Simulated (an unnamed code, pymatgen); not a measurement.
# Be3VSn2: how the pattern answers V on site 2 exchanged with Sn on site 1

```cif
data_sample
_cell_length_a 4.90276
_cell_length_b 4.90276
_cell_length_c 12.06540
_cell_angle_alpha 90.0000
_cell_angle_beta 90.0000
_cell_angle_gamma 120.0000
_space_group_name_H-M_alt 'R-3m'
_space_group_IT_number 166
loop_
_space_group_symop_operation_xyz
  'x,y,z'
  '-x,-y,-z'
  '-y,x-y,z'
  'y,-x+y,-z'
  '-x+y,-x,z'
  'x-y,x,-z'
  'y,x,-z'
  '-y,-x,z'
  'x-y,-y,-z'
  '-x+y,y,z'
  '-x,-x+y,-z'
  'x,x-y,z'
  'x+666667/1000000,y+333333/1000000,z+333333/1000000'
  '-x+666667/1000000,-y+333333/1000000,-z+333333/1000000'
  '-y+666667/1000000,x-y+333333/1000000,z+333333/1000000'
  'y+666667/1000000,-x+y+333333/1000000,-z+333333/1000000'
  '-x+y+666667/1000000,-x+333333/1000000,z+333333/1000000'
  'x-y+666667/1000000,x+333333/1000000,-z+333333/1000000'
  'y+666667/1000000,x+333333/1000000,-z+333333/1000000'
  '-y+666667/1000000,-x+333333/1000000,z+333333/1000000'
  'x-y+666667/1000000,-y+333333/1000000,-z+333333/1000000'
  '-x+y+666667/1000000,y+333333/1000000,z+333333/1000000'
  '-x+666667/1000000,-x+y+333333/1000000,-z+333333/1000000'
  'x+666667/1000000,x-y+333333/1000000,z+333333/1000000'
  'x+333333/1000000,y+666667/1000000,z+666667/1000000'
  '-x+333333/1000000,-y+666667/1000000,-z+666667/1000000'
  '-y+333333/1000000,x-y+666667/1000000,z+666667/1000000'
  'y+333333/1000000,-x+y+666667/1000000,-z+666667/1000000'
  '-x+y+333333/1000000,-x+666667/1000000,z+666667/1000000'
  'x-y+333333/1000000,x+666667/1000000,-z+666667/1000000'
  'y+333333/1000000,x+666667/1000000,-z+666667/1000000'
  '-y+333333/1000000,-x+666667/1000000,z+666667/1000000'
  'x-y+333333/1000000,-y+666667/1000000,-z+666667/1000000'
  '-x+y+333333/1000000,y+666667/1000000,z+666667/1000000'
  '-x+333333/1000000,-x+y+666667/1000000,-z+666667/1000000'
  'x+333333/1000000,x-y+666667/1000000,z+666667/1000000'
loop_
_atom_site_label
_atom_site_type_symbol
_atom_site_fract_x
_atom_site_fract_y
_atom_site_fract_z
_atom_site_occupancy
  Sn1 Sn 0.666667 0.333333 0.70409 1
  V1 V 0.000000 0.000000 0.000000 1
  Be1 Be 0.166667 0.333333 0.833333 1
```

The structure is made up (other elements in a known structure type) and was relaxed with DFT (PBEsol) in that symmetry; it need not be stable.

Simulated with pymatgen: kinematic powder X-ray diffraction, neutral independent atoms without anomalous dispersion, Lorentz-polarisation factor of an unpolarised beam without monochromator; no thermal factor. The library's third form-factor coefficient of Sn was corrected from 2.118 to 2.78. In this Laue class inequivalent planes fall at the same angle; a line is named by one strong member, which may differ between radiations.

Radiation: Cu Kα (mean) X-rays, λ = 1.54184 Å; lines of intensity 0.1 or more. Sites are counted in the order of the table. The series: V on site 2 exchanged with Sn on site 1. At x = 0.25 the mixed sites hold 0.875 Sn, 0.125 V (multiplicity 6); 0.75 V, 0.25 Sn (multiplicity 3), and the other members scale with x.

The cell is held, so positions stay and only intensities move (strongest line of each pattern = 100).

| 2θ (°) | hkl | x = 0 | 0.02 | 0.05 | 0.25 |
| --- | --- | --- | --- | --- | --- |
| 22.10 | 003 | 69.0 | 69.2 | 69.5 | 71.6 |
| 22.20 | 101 | 50.2 | 48.1 | 44.9 | 26.7 |
| 25.66 | 012 | 3.3 | 3.6 | 4.0 | 7.9 |
| 36.54 | 104 | 47.0 | 45.7 | 43.8 | 31.8 |
| 36.66 | 110 | 100.0 | 100.0 | 100.0 | 100.0 |
| 43.12 | 015 | 31.5 | 31.7 | 31.9 | 33.7 |
| 43.22 | 113 | 87.8 | 88.0 | 88.4 | 90.9 |
| 43.27 | 021 | 13.6 | 13.2 | 12.4 | 8.2 |
| 45.09 | 006 | 2.5 | 2.6 | 2.7 | 3.3 |
| 45.28 | 202 | 2.0 | 2.1 | 2.3 | 3.6 |
| 52.73 | 024 | 12.7 | 12.2 | 11.6 | 8.0 |
| 57.73 | 107 | 6.7 | 6.4 | 6.1 | 4.0 |
| 57.85 | 205 | 9.9 | 10.0 | 10.1 | 10.7 |
| 57.97 | 211 | 7.8 | 7.5 | 7.0 | 4.1 |
| 59.45 | 116 | 3.8 | 3.9 | 4.1 | 5.3 |
| 59.62 | 122 | 0.5 | 0.6 | 0.6 | 1.4 |
| 65.70 | 018 | 16.4 | 16.4 | 16.4 | 16.4 |
| 65.93 | 214 | 16.6 | 16.1 | 15.4 | 11.1 |
| 66.01 | 300 | 16.8 | 16.8 | 16.8 | 16.8 |
| 70.21 | 009 | 0.5 | 0.5 | 0.5 | 0.3 |
| 70.36 | 027 | 5.0 | 4.9 | 4.7 | 3.2 |
| 70.47 | 125 | 13.8 | 13.9 | 14.0 | 14.8 |
| 70.54 | 303 | 19.4 | 19.4 | 19.5 | 20.1 |
| 77.66 | 208 | 11.9 | 11.9 | 11.9 | 12.0 |
| 77.95 | 220 | 12.2 | 12.2 | 12.2 | 12.2 |

Among lines that reach an intensity of 2 and stay in both lists, at x = 0.25 012 rises most in proportion (3.3 to 7.9) and 101 falls most (50.2 to 26.7). Each list is scaled to its own strongest line, so a change of that line moves all others; ratios of lines are what counts.

The contrast between V and Sn is 27 electrons for X-rays and 6.61 fm for neutrons (-0.3824 and 6.225 fm).

**Question.** A further sample has I(012) = 5.82 and I(101) = 35.22. What is x?

The ratio I(012)/I(101) runs 0.065 at 0, 0.074 at 0.02, 0.090 at 0.05, 0.297 at 0.25. The sample's 0.165 interpolates to 0.152 on a logarithmic scale of the ratio; the value used was 0.15.

The same ends with neutrons of λ = 2.0775 Å (no thermal factor), 2θ from 5° to 120°, the lines of either list (24 at most); a dash means under 0.1:

```csv
2θ (°),hkl,x = 0,0.25
29.94,003,21.6,24.5
30.06,101,0.4,1.0
34.81,012,18.8,14.5
49.98,104,53.6,45.2
50.14,110,2.3,2.8
59.36,015,21.6,28.1
59.51,113,54.7,68.6
59.58,021,100.0,100.0
62.20,006,18.7,24.9
62.49,202,44.4,61.8
73.50,024,8.1,16.6
81.15,107,0.5,-
81.34,205,16.7,18.4
81.53,211,0.2,0.4
83.84,116,4.7,3.4
84.10,122,9.6,7.4
93.92,018,0.9,1.1
94.31,214,47.4,40.0
94.44,300,1.0,1.2
101.58,009,16.4,16.6
101.84,027,62.5,62.2
102.04,125,24.2,31.5
102.17,303,30.8,38.6
115.31,208,66.4,79.7
```

Measured cost of this study's runs, whether or not they are used above (Be3VSn2), all on 4 threads of Intel Xeon at 2.60GHz (Ice Lake), shared host:

| program | run | level | atoms | k-mesh | cutoff | runs | wall time |
| --- | --- | --- | --- | --- | --- | --- | --- |
| pymatgen | X-ray powder pattern | – | – | – | – | 4 | 1.2 s each |
| pymatgen | neutron powder pattern | – | – | – | – | 2 | 1.2 s each |
| unnamed code | cell relaxation | PBEsol, spin-polarised | 6 | 7×7×7 | 420 eV | 1 | 19 s |

[Logs are printed without paths, hosts, clocks, repeated set-up lines and the standing remarks that a program may print on its own settings, such as how far it seeks lower states.]

[A formula made up here can match a known compound.]
